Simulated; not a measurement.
# Simulated STM of Ru(0001)-c(4x2)-Co, fcc site

Wanted: filled- and empty-state images of Ru(0001)-c(4x2)-Co, fcc site.

Main program and level: unnamed code; plane-wave DFT, PBE, built-in PAW, in the first sound run; inputs show where later runs differ.

### 1. The starting structure

The cell holds 17 atoms: 16 Ru and 1 Co. Its edges and angles: a = 5.400 Å, b = 4.677 Å, c = 25.710 Å, α = 90.0°, β = 90.0°, γ = 90.0°. Vacuum lies along c.

### 2. Relaxation

The structure is relaxed first, because levels and dipoles at a surface follow the positions of the outer atoms.

Input file input.yaml:

```yaml
crystal:
  lattice:
    - [5.4, 0.0, 0.0]
    - [0.0, 4.6765371804, 0.0]
    - [0.0, 0.0, 25.7096140864]
  atoms:
    - { symbol: Ru, position: [0.0, 0.33333333, 0.33061562] }
    - { symbol: Ru, position: [0.25, 0.83333333, 0.33061562] }
    - { symbol: Ru, position: [0.5, 0.33333333, 0.33061562] }
    - { symbol: Ru, position: [0.75, 0.83333333, 0.33061562] }
    - { symbol: Ru, position: [0.0, 0.0, 0.4137907307] }
    - { symbol: Ru, position: [0.25, 0.5, 0.4137907307] }
    - { symbol: Ru, position: [0.5, 0.0, 0.4137907307] }
    - { symbol: Ru, position: [0.75, 0.5, 0.4137907307] }
    - { symbol: Ru, position: [0.0, 0.33333333, 0.4969658415] }
    - { symbol: Ru, position: [0.25, 0.83333333, 0.4969658415] }
    - { symbol: Ru, position: [0.5, 0.33333333, 0.4969658415] }
    - { symbol: Ru, position: [0.75, 0.83333333, 0.4969658415] }
    - { symbol: Ru, position: [0.0, 0.0, 0.5801409523] }
    - { symbol: Ru, position: [0.25, 0.5, 0.5801409523] }
    - { symbol: Ru, position: [0.5, 0.0, 0.5801409523] }
    - { symbol: Ru, position: [0.75, 0.5, 0.5801409523] }
    - { symbol: Co, position: [0.25, 0.1666666667, 0.66938438], spin: 2.0 }
magnetization:
  spin_polarized: true
kpoints:
  mp_grid: { grid: [5, 6, 1] }
hamiltonian:
  xc: pbe
scf:
  occupations: { method: fermi_dirac, width: 0.1 }
  convergence: { dr2_threshold: 1.0e-08 }
efield:
  axis: 3
  dipole_correction: true
  ramp_position: 0.97
  ramp_width: 0.06
relax:
  f_tol: 0.015
  max_steps: 90
  constraints: [{ sites: [0, 1, 2, 3, 4, 5, 6, 7] }]
output:
  write_potential: true
  write_density: true
  volumetric_format: npy
```

Command:

```
> dft run input.yaml --threads 4 --pin off --max-ram 12288MiB --backend cpu --events-out ev --progress --plain --runs-dir out
```

Numbers of over 12 decimals in the logs are rounded to 6 here.

The log of the run:

```text
Engine: dft, aarch64-unknown-linux-gnu
Pseudopotentials: kind: paw
Pseudopotential: Ru, paw, valence charge 16, recommended cutoff 420 eV (normal), Ru.paw
Pseudopotential: Co, paw, valence charge 17, recommended cutoff 420 eV (normal), Co.paw
Functional definition: PBE
  parameter kappa = 0.804
  parameter beta = 0.066725
  exchange = pbe_x(kappa = kappa, mu = beta*pi^2/3)
  correlation = pbe_c(beta = beta)
Crystal: 17 atoms, lattice volume = 649.253 Å³
Basis set: ecut = 420 eV, 12605 PW (Γ), exchange–correlation on 80×64×360 points (8 copies of the dense FFT grid, shifted against one another)
Bands: 165, of which v1, the nominal top of the filled ones, is band 137 counted from 1 (136 counted from 0)
Symmetry: 2 space group operations
k-points: 12 of 30 (time reversal used)
Non-local potential: Ru, projectors of the file, l = 0: 3, l = 1: 2, l = 2: 2, l = 3: 1
Non-local potential: Co, projectors of the file, l = 0: 3, l = 1: 2, l = 2: 3, l = 3: 1
PAW form: soft (Blöchl's): semilocal exchange-correlation on the pseudo side does not see the compensation charge
PAW one-centre angular grid: Ru, 590 points (default); XC on 64 Gauss nodes
PAW one-centre angular grid: Co, 590 points (default); XC on 64 Gauss nodes
Initial density: superposition of atomic densities (neutral atoms: chi_scale 0, normalization atom)
Starting moments: Σ|m| = 2 μB on 1 of 17 sites
Initial wavefunctions: pseudopotential atomic-orbital guess
Functional: x = pbe(κ = 0.804, μ = 0.219515), c = pbe(β = 0.066725)
SCF iter   1: F=—  HF=-99184.907783 eV  |F-HF|=—  |Δ(HF+E_count)|=         —  Δρ=3.60e-2 (↑3.60e-2 ↓3.43e-2)  dr2=4.54e1  dr2_m=2.44e-1  M=2.136 μB ∫|m|=2.456 μB  β_m=1.00  ethr=3.10e-3  p=-0.000 e·Å  D=-6.39e-9 V/Å  ΔV_dip=0.00 eV  dr2_dipole=1.11e-2  V_vac-E_F(+/−)=5.89/5.89 eV  ⟨swp⟩=7.5  Hψ=16483  notcnv=0  defer=4
Mixer restart at iter 1: flushing history
efield: sawtooth ramp at fractional position 0.9700 (set: `efield.ramp_position`, or a place that a band, a saddle search or an elastic batch's reference lends), width 0.0600; the density the first Hamiltonian is built on has a dipole p = -0.000 e·Å; the dipole correction subtracts the counter field D = -6.39e-9 V/Å, which shifts the + side's vacuum level by +0.00 eV against the − side's; the planar-averaged density in the ramp window peaks in size at 2.9e-6 e/Å³
preconditioner: auto → LDOS  [metal: Δε(μ)=0.002 eV  Ē_g=4.715 eV  σ=0.100 eV  W_gap=0.00  n_scr=140 (ndim 8)  ℏωp=17.1 eV  f_vac=0.568  D(μ)=22.44/eV (n_scr^D=166)]
spin=Collinear: LDOS preconditioning applied to the charge; magnetization (m = ρ↑ − ρ↓) channel mixes plain (no charge-response kernel on spin).
SCF iter   2: F=—  HF=-99176.497843 eV  |F-HF|=—  |Δ(HF+E_count)|=    8.41e0  Δρ=1.62e-2 (↑1.59e-2 ↓1.62e-2)  dr2=9.70e0  dr2_m=9.57e-3  M=2.206 μB ∫|m|=2.630 μB  β_m=0.40  ethr=3.10e-3  p=0.101 e·Å  D=2.82e-2 V/Å  ΔV_dip=-0.72 eV  dr2_dipole=6.60e-2  V_vac-E_F(+/−)=4.89/5.61 eV  ⟨swp⟩=2.2  Hψ=7732  notcnv=0  defer=11
density mixer auto → msr1: a metal under ldos (density of states about μ 2.36 of a free-electron gas's, 140 screened modes)
SCF iter   3: F=—  HF=-99174.949282 eV  |F-HF|=—  |Δ(HF+E_count)|=    1.55e0  Δρ=6.26e-3 (↑6.26e-3 ↓5.67e-3)  dr2=5.57e-1  dr2_m=3.16e-2  M=2.251 μB ∫|m|=2.762 μB  β_m=0.52  ethr=3.10e-3  p=0.215 e·Å  D=5.99e-2 V/Å  ΔV_dip=-1.54 eV  dr2_dipole=2.08e-2  V_vac-E_F(+/−)=3.85/5.39 eV  ⟨swp⟩=3.7  Hψ=7878  notcnv=0  defer=11
SCF iter   4: F=—  HF=-99175.058152 eV  |F-HF|=—  |Δ(HF+E_count)|=   1.09e-1  Δρ=2.92e-3 (↑2.92e-3 ↓2.54e-3)  dr2=7.49e-2  dr2_m=2.12e-2  M=2.248 μB ∫|m|=2.761 μB  β_m=0.58  ethr=2.04e-4  p=0.227 e·Å  D=6.34e-2 V/Å  ΔV_dip=-1.63 eV  dr2_dipole=8.50e-3  V_vac-E_F(+/−)=3.57/5.20 eV  ⟨swp⟩=2.4  Hψ=6692  notcnv=0  defer=11
SCF iter   5: F=—  HF=-99175.101204 eV  |F-HF|=—  |Δ(HF+E_count)|=         —  Δρ=2.22e-3 (↑1.57e-3 ↓2.22e-3)  dr2=8.38e-3  dr2_m=1.71e-2  M=2.208 μB ∫|m|=2.720 μB  β_m=0.58  ethr=2.74e-5  p=0.230 e·Å  D=6.41e-2 V/Å  ΔV_dip=-1.65 eV  dr2_dipole=5.50e-5  V_vac-E_F(+/−)=3.46/5.11 eV  ⟨swp⟩=2.0  Hψ=7930  notcnv=0  defer=11
SCF iter   6: F=—  HF=-99175.112409 eV  |F-HF|=—  |Δ(HF+E_count)|=   1.12e-2  Δρ=1.63e-3 (↑7.39e-4 ↓1.63e-3)  dr2=2.41e-3  dr2_m=6.40e-3  M=2.201 μB ∫|m|=2.712 μB  β_m=0.63  ethr=3.07e-6  p=0.228 e·Å  D=6.34e-2 V/Å  ΔV_dip=-1.63 eV  dr2_dipole=1.14e-7  V_vac-E_F(+/−)=3.45/5.08 eV  ⟨swp⟩=2.5  Hψ=7658  notcnv=0  defer=10
SCF iter   7: F=—  HF=-99175.128087 eV  |F-HF|=—  |Δ(HF+E_count)|=   1.57e-2  Δρ=1.10e-3 (↑1.93e-4 ↓1.10e-3)  dr2=5.60e-3  dr2_m=1.79e-3  M=2.171 μB ∫|m|=2.687 μB  β_m=0.89  ethr=8.81e-7  p=0.226 e·Å  D=6.30e-2 V/Å  ΔV_dip=-1.62 eV  dr2_dipole=9.46e-4  V_vac-E_F(+/−)=3.44/5.06 eV  ⟨swp⟩=3.0  Hψ=8301  notcnv=0  defer=10
SCF iter   8: F=—  HF=-99175.132814 eV  |F-HF|=—  |Δ(HF+E_count)|=   4.73e-3  Δρ=4.06e-4 (↑2.11e-4 ↓4.06e-4)  dr2=1.27e-3  dr2_m=3.12e-4  M=2.155 μB ∫|m|=2.679 μB  β_m=0.95  ethr=8.81e-7  p=0.227 e·Å  D=6.34e-2 V/Å  ΔV_dip=-1.63 eV  dr2_dipole=2.78e-4  V_vac-E_F(+/−)=3.43/5.06 eV  ⟨swp⟩=3.0  Hψ=8565  notcnv=0  defer=10
SCF iter   9: F=—  HF=-99175.133418 eV  |F-HF|=—  |Δ(HF+E_count)|=   6.04e-4  Δρ=2.30e-4 (↑1.51e-4 ↓2.30e-4)  dr2=5.96e-4  dr2_m=6.52e-5  M=2.138 μB ∫|m|=2.667 μB  β_m=0.83  ethr=4.66e-7  p=0.225 e·Å  D=6.28e-2 V/Å  ΔV_dip=-1.62 eV  dr2_dipole=1.63e-5  V_vac-E_F(+/−)=3.44/5.06 eV  ⟨swp⟩=3.0  Hψ=8350  notcnv=0  defer=10
SCF iter  10: F=—  HF=-99175.133414 eV  |F-HF|=—  |Δ(HF+E_count)|=   4.09e-6  Δρ=8.61e-5 (↑5.17e-5 ↓8.61e-5)  dr2=2.28e-5  dr2_m=2.11e-5  M=2.131 μB ∫|m|=2.663 μB  β_m=0.92  ethr=2.18e-7  p=0.227 e·Å  D=6.31e-2 V/Å  ΔV_dip=-1.62 eV  dr2_dipole=2.27e-7  V_vac-E_F(+/−)=3.44/5.06 eV  ⟨swp⟩=2.9  Hψ=8125  notcnv=0  defer=10
SCF iter  11: F=—  HF=-99175.133454 eV  |F-HF|=—  |Δ(HF+E_count)|=   4.02e-5  Δρ=4.94e-5 (↑3.66e-5 ↓4.94e-5)  dr2=3.51e-5  dr2_m=6.04e-6  M=2.123 μB ∫|m|=2.656 μB  β_m=0.84  ethr=8.36e-9  p=0.227 e·Å  D=6.32e-2 V/Å  ΔV_dip=-1.62 eV  dr2_dipole=7.95e-10  V_vac-E_F(+/−)=3.44/5.06 eV  ⟨swp⟩=3.0  Hψ=9187  notcnv=0  defer=10
SCF iter  12: F=—  HF=-99175.133451 eV  |F-HF|=—  |Δ(HF+E_count)|=   2.65e-6  Δρ=3.31e-5 (↑1.96e-5 ↓3.31e-5)  dr2=5.15e-6  dr2_m=2.79e-6  M=2.120 μB ∫|m|=2.653 μB  β_m=0.92  ethr=8.36e-9  p=0.227 e·Å  D=6.31e-2 V/Å  ΔV_dip=-1.62 eV  dr2_dipole=1.13e-9  V_vac-E_F(+/−)=3.44/5.06 eV  ⟨swp⟩=2.5  Hψ=7320  notcnv=0  defer=10
[...]
SCF iter   6: F=—  HF=-99175.817158 eV  |F-HF|=—  |Δ(HF+E_count)|=   6.79e-7  Δρ=7.00e-6 (↑2.97e-6 ↓7.00e-6)  dr2=3.82e-7  dr2_m=9.03e-8  M=2.204 μB ∫|m|=2.857 μB  β_m=0.89  ethr=2.47e-10  p=0.169 e·Å  D=4.72e-2 V/Å  ΔV_dip=-1.21 eV  dr2_dipole=1.39e-8  V_vac-E_F(+/−)=3.86/5.08 eV  ⟨swp⟩=2.9  Hψ=8366  notcnv=0  defer=14
SCF iter   7: F=—  HF=-99175.817158 eV  |F-HF|=—  |Δ(HF+E_count)|=   2.28e-7  Δρ=3.39e-6 (↑1.51e-6 ↓3.39e-6)  dr2=1.05e-7  dr2_m=1.98e-8  M=2.204 μB ∫|m|=2.857 μB  β_m=0.91  ethr=1.40e-10  p=0.169 e·Å  D=4.72e-2 V/Å  ΔV_dip=-1.21 eV  dr2_dipole=1.80e-8  V_vac-E_F(+/−)=3.86/5.08 eV  ⟨swp⟩=2.5  Hψ=7841  notcnv=0  defer=14
SCF iter   8: F=—  HF=-99175.817158 eV  |F-HF|=—  |Δ(HF+E_count)|=   1.35e-7  Δρ=2.68e-6 (↑2.68e-6 ↓2.25e-6)  dr2=1.10e-7  dr2_m=8.58e-9  M=2.204 μB ∫|m|=2.857 μB  β_m=0.79  ethr=3.85e-11  p=0.169 e·Å  D=4.72e-2 V/Å  ΔV_dip=-1.21 eV  dr2_dipole=2.88e-11  V_vac-E_F(+/−)=3.86/5.08 eV  ⟨swp⟩=3.0  Hψ=8710  notcnv=0  defer=14
SCF iter   9: F=—  HF=-99175.817158 eV  |F-HF|=—  |Δ(HF+E_count)|=   5.57e-9  Δρ=9.13e-7 (↑6.61e-7 ↓9.13e-7)  dr2=6.77e-9  dr2_m=1.93e-9  M=2.204 μB ∫|m|=2.857 μB  β_m=0.89  ethr=3.85e-11  p=0.169 e·Å  D=4.72e-2 V/Å  ΔV_dip=-1.21 eV  dr2_dipole=4.37e-10  V_vac-E_F(+/−)=3.86/5.08 eV  ⟨swp⟩=2.7  Hψ=7995  notcnv=0  defer=14
SCF iter  10: F=—  HF=-99175.817158 eV  |F-HF|=—  |Δ(HF+E_count)|=   1.37e-8  Δρ=1.20e-6 (↑4.97e-7 ↓1.20e-6)  dr2=2.28e-8  dr2_m=1.10e-9  M=2.204 μB ∫|m|=2.857 μB  β_m=0.81  ethr=2.48e-12  p=0.169 e·Å  D=4.72e-2 V/Å  ΔV_dip=-1.21 eV  dr2_dipole=3.51e-9  V_vac-E_F(+/−)=3.86/5.08 eV  ⟨swp⟩=3.4  Hψ=9162  notcnv=0  defer=14
SCF iter  11: F=-99175.817158 eV  HF=-99175.817158 eV  |F-HF|=1.09e-9  |Δ(HF+E_count)|=  7.42e-10  Δρ=6.69e-7 (↑1.31e-7 ↓6.69e-7)  dr2=3.55e-9  dr2_m=7.03e-10  M=2.204 μB ∫|m|=2.857 μB  ethr=2.48e-12  p=0.169 e·Å  D=4.72e-2 V/Å  ΔV_dip=-1.21 eV  dr2_dipole=4.68e-10  V_vac-E_F(+/−)=3.86/5.08 eV  ⟨swp⟩=7.2  Hψ=26404  notcnv=0
SCF 7 converged in 11 iterations: F = -99175.817158 eV  dr2 = 3.55e-9
relax step   7: F+E_penalty+E_count = -99175.81715814 eV  Δ(F+E_penalty+E_count) = -2.614e-4 eV  max|allowed force component| = 6.272e-3 eV/Å  Δτ_max = 0.0063 Å  (11 SCF iters, accepted)
NSCF: frozen V_eff on 12 k-points
the band table was solved once a step of the walk had ended and its energy, with any forces and stress, was formed, with the checks that follow a solve (15964 applications of the Hamiltonian). They found nothing against the state; the energy, forces and stress were not computed again (output.eigenvalues in the input reference)
WARN: The output density's exchange-correlation potential varies sharply where the density is thin. Do not read a vacuum level from v_tot or v_xc, or from such a field of the output density. On a cell that repeats whose density bears no net charge and no dipole along the vacuum's axis use v_es (v_loc + v_h of the components); under efield.dipole_correction with no amplitude use v_es + v_field, which holds any externa [...]
SCF converged after 11 iterations
Magnetization: 2.2042 μB (137.6021 up, 135.3979 down)
Absolute magnetization: 2.8596 μB (∫|ρ↑−ρ↓|, with the PAW one-centre terms)
Spin contamination: 0.6976 ħ² per cell (⟨S²⟩ above its minimum at these occupations)
Per-site moments (μB) at R_I (Å): [(0.019771, 1.091587), (-0.0030734, 1.091587), (0.019771, 1.091587), (0.015862, 1.091587), (0.00900615, 1.086857), (-0.00390221, 1.091587), (0.00900615, 1.086857), (0.0030721, 1.080631), (-0.018381, 1.074931), (-0.035678, 1.090132), (-0.018381, 1.074931), (-0.037673, 1.080631), (0.131712, 0.983145), (0.127261, 1.001865), (0.131712, 0.983145), (-0.083305, 1.074931), (1.812584, 0.983145)]
Free energy (F): -99175.817158 eV
Harris-Foulkes:  -99175.817158 eV  (|F-HF|=1.09e-9)
Internal energy: -99175.113016 eV  (E = F + TS)
E sigma→0 (E₀):  -99175.465087 eV
Entropy (-TS):   -0.704142 eV (-41.420 meV/atom)
Fermi energy:    5.350100 eV
Dipole field:    D = 0.047239 V/Å  (p = 0.169495 e·Å, saw-weighted, corrected)
Work function:   Φ+ = 3.8629 eV   Φ− = 5.0775 eV
Levels:          The Fermi level and band energies are counted from a zero that moves with the ramp; work functions are not
--- Per-component energies (eV) ---
  E_band       = -5930.855544
  E_kinetic    = 8667.009454
  E_local      = -501996.092744  (includes V_loc(G=0)·N_el)
  E_nonlocal   = 5959.185096
  E_hartree    = 244746.685960
  E_xc         = -3194.096444
  E_vxc        = -4013.799030  (∫ρ·V_xc dr)
  E_paw        = -56895.904707  (= ΣΔE_a)
  E_vpaw       = -4051.304335  (= ΣTr[D̂ρ^β])
  E_aug_tail   = -0.003008  (compensation charges beyond the density's cutoff)
  E_efield     = 0.004003  (sawtooth field / dipole correction)
  E_vefield    = 10.789947  (∫n·V_field dr)
  E_ewald      = 203538.099372
  E_smearing   = -0.704142  (= −TS)
  E_closure    = 0.000000  (closes the sum)
  Σ components = -99175.817158   (vs F -99175.817158, Δ=0.00e0)
--- Forces (eV/Å), atoms counted from 1 ---
  atom   1  Ru     0.01460692    -0.00759763     0.52328098
  atom   2  Ru    -0.00000000     0.00061241     0.42861453
  atom   3  Ru    -0.01460692    -0.00759763     0.52328098
  atom   4  Ru     0.00000000     0.01163787     0.46250035
  atom   5  Ru     0.01324597     0.06270748    -0.53185338
  atom   6  Ru     0.00000000     0.02568263    -0.35793234
  atom   7  Ru    -0.01324597     0.06270748    -0.53185338
  atom   8  Ru    -0.00000000    -0.15356379    -0.51583198
  atom   9  Ru     0.00007272     0.00070423     0.00238645
  atom  10  Ru    -0.00000000     0.00218530     0.00062926
  atom  11  Ru    -0.00007272     0.00070423     0.00238645
  atom  12  Ru    -0.00000000     0.00158836    -0.00336490
  atom  13  Ru    -0.00433769     0.00234902     0.00285315
  atom  14  Ru    -0.00000000    -0.00627201    -0.00294443
  atom  15  Ru     0.00433769     0.00234902     0.00285315
  atom  16  Ru    -0.00000000     0.00059328    -0.00547897
  atom  17  Co    -0.00000000     0.00121714     0.00043886
  max |Σ_I F_I| component: 3.52e-5 eV/Å
--- Band table (eV; the first three rows and the last of 24) ---
  k-point 0 ↑: bands = [... 133 lower, 5.3083, 5.3374, 5.4857, 5.4886, 5.5076, 5.5270, 5.5988, 5.6769, ... 24 higher]
  k-point 1 ↑: bands = [... 133 lower, 5.1151, 5.1635, 5.4257, 5.4733, 5.6218, 5.6652, 5.7097, 5.7672, ... 24 higher]
  k-point 2 ↑: bands = [... 133 lower, 5.3152, 5.3516, 5.3913, 5.5844, 5.6897, 5.7367, 5.8665, 5.8913, ... 24 higher]
  k-point 11 ↓: bands = [... 133 lower, 5.1904, 5.2936, 5.3566, 5.4047, 5.4428, 5.5761, 5.6906, 5.7298, ... 24 higher]
--- Relaxed structure (7 steps of the walk, 7 accepted, 0 SCFs on fresh bases) ---
  F+E_penalty+E_count = -99175.81715814 eV   max|allowed force component| = 6.272e-3 eV/Å
  atoms:
    - { symbol: Ru, position: [0.0, 0.333333, 0.33061562] }
    - { symbol: Ru, position: [0.25, 0.833333, 0.33061562] }
    - { symbol: Ru, position: [0.5, 0.333333, 0.33061562] }
    - { symbol: Ru, position: [0.750000, 0.833333, 0.33061562] }
    - { symbol: Ru, position: [0.0, 0.0, 0.413791] }
    - { symbol: Ru, position: [0.25, 0.500000, 0.413791] }
    - { symbol: Ru, position: [0.5, 0.0, 0.413791] }
    - { symbol: Ru, position: [0.750000, 0.500000, 0.413791] }
    - { symbol: Ru, position: [0.000489896, 0.333186, 0.498101] }
    - { symbol: Ru, position: [0.25, 0.835658, 0.496949] }
    - { symbol: Ru, position: [0.499510, 0.333186, 0.498101] }
    - { symbol: Ru, position: [0.750000, 0.829707, 0.496168] }
    - { symbol: Ru, position: [-0.010674, -0.00653473, 0.579707] }
    - { symbol: Ru, position: [0.25, 0.513985, 0.581539] }
    - { symbol: Ru, position: [0.510674, -0.00653473, 0.579707] }
    - { symbol: Ru, position: [0.750000, 0.502888, 0.579049] }
    - { symbol: Co, position: [0.25, 0.149837, 0.648896] }
```

Wall time 19 min (4 threads of Arm Neoverse V2, shared host); peak memory 3.2 GiB; 74 min of CPU time.

The steps of the relaxation:

| step | energy less that of the first step (eV) | largest force component (eV/Å) |
| --- | --- | --- |
| 1 | 0.0000 | 2.1645 |
| 2 | -0.4154 | 1.5491 |
| 3 | -0.6214 | 0.3468 |
| 4 | -0.6622 | 0.2547 |
| 5 | -0.6821 | 0.1205 |
| 6 | -0.6834 | 0.0428 |
| 7 | -0.6837 | 0.0063 |

The run keeps the 2 symmetry operations that it works with, so distortions that break them were not tested.

The atoms that moved most (Å):

| atom | dx | dy | dz | length |
| --- | --- | --- | --- | --- |
| Co17 | 0.000 | -0.079 | -0.527 | 0.533 |
| Ru14 | 0.000 | 0.065 | 0.036 | 0.075 |
| Ru13 | -0.058 | -0.031 | -0.011 | 0.066 |
| Ru15 | 0.058 | -0.031 | -0.011 | 0.066 |
| Ru16 | 0.000 | 0.014 | -0.028 | 0.031 |
| Ru9 | 0.003 | -0.001 | 0.029 | 0.029 |
| Ru11 | -0.003 | -0.001 | 0.029 | 0.029 |
| Ru12 | 0.000 | -0.017 | -0.021 | 0.027 |

Numbers from this step:

```yaml
energy_at_zero_smearing: -99175.4651 eV
total_moment: 2.204 μB
work_function_upper_face: 3.863 eV
work_function_lower_face: 5.077 eV
dipole_along_the_normal: 0.1695 e·Å
step_between_the_vacuum_levels: -1.215 eV
```

Site moment by atom:

| atom | site moment (μB) |
| --- | --- |
| Ru1 | 0.02 |
| Ru2 | 0.00 |
| Ru3 | 0.02 |
| Ru4 | 0.02 |
| Ru5 | 0.01 |
| Ru6 | 0.00 |
| Ru7 | 0.01 |
| Ru8 | 0.00 |
| Ru9 | -0.02 |
| Ru10 | -0.04 |
| Ru11 | -0.02 |
| Ru12 | -0.04 |
| Ru13 | 0.13 |
| Ru14 | 0.13 |
| Ru15 | 0.13 |
| Ru16 | -0.08 |
| Co17 | 1.81 |

The relaxation took 7 steps and lowered the energy by 0.68 eV; the largest force on the free atoms ends at 0.0063 eV/Å.

The work function of the upper face is 3.86 eV.

[end of part 1 of 3]

[Logs are printed without paths, hosts, clocks, repeated set-up lines and the standing remarks that a program may print on its own settings, such as how far it seeks lower states.]

[Hosts, paths, dates, database ids (printed as entryN), source tags and the programs' standing remarks are cut or masked in the printed files.]
